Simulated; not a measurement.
```cif
data_ta
_symmetry_space_group_name_H-M 'P 1'
_symmetry_Int_Tables_number 1
_cell_length_a 4.6810
_cell_length_b 4.6810
_cell_length_c 27.5551
_cell_angle_alpha 90.000
_cell_angle_beta 90.000
_cell_angle_gamma 60.000
_cell_volume 522.90
loop_
_atom_site_label
_atom_site_type_symbol
_atom_site_fract_x
_atom_site_fract_y
_atom_site_fract_z
_atom_site_occupancy
Ta1 Ta 0.66667 0.66667 0.33748 1
Ta2 Ta 0.00000 0.00000 0.36539 1
Ta3 Ta 0.33333 0.33333 0.39348 1
Ta4 Ta 0.66667 0.66667 0.43065 1
Ta5 Ta 0.00000 0.00000 0.46532 1
Ta6 Ta 0.33333 0.33333 0.50000 1
Ta7 Ta 0.66667 0.66667 0.53468 1
Ta8 Ta 0.00000 0.00000 0.56935 1
Ta9 Ta 0.33333 0.33333 0.60652 1
Ta10 Ta 0.66667 0.66667 0.63461 1
Ta11 Ta 0.00000 0.00000 0.66252 1
_calc_subject 'Surface bands of Ta(111), 11 layers'
_calc_method 'plane-wave DFT, PBEsol, built-in PAW (and 1 further level or step)'
_calc_program 'unnamed code'
_calc_settings_of_one_run 'cutoff 420 eV, 12×12×1 k-mesh, smearing width 0.05 eV, surface Ta(111), 11 layers'
_calc_cost '5 runs, 42 min in all on 8 threads of Arm Neoverse N1, shared host (the runs of this entry)'
_calc_notes 'The program’s warnings: xc potential rough in thin density. The slab has an inversion centre, so with spin-orbit coupling every level stays doubly degenerate, and a Rashba splitting of one face can’t be read off as a split pair. The in-plane lattice is held at a typed value, so part of the relaxation answers the strain against the functional’s own lattice constant. Image-potential states are missing at this level, since the potential falls off too fast in the vacuum.'
_calc_work_function '3.88 eV'
_calc_surface_weighted_level_nearest_the_fermi_level_at_the_zone_centre '0.0403 eV'
_calc_surface_weighted_level_nearest_the_fermi_level_at_k '-1.79 eV'
```

[Logs are printed without paths, hosts, clocks, repeated set-up lines and the standing remarks that a program may print on its own settings, such as how far it seeks lower states.]

[Hosts, paths, dates, database ids (printed as entryN), source tags and the programs' standing remarks are cut or masked in the printed files.]

[Maps of the electrostatic potential energy from the program leave out the sawtooth potential of an applied field or a dipole correction, so their vacuum need not be flat; planar profiles and work functions include it.]
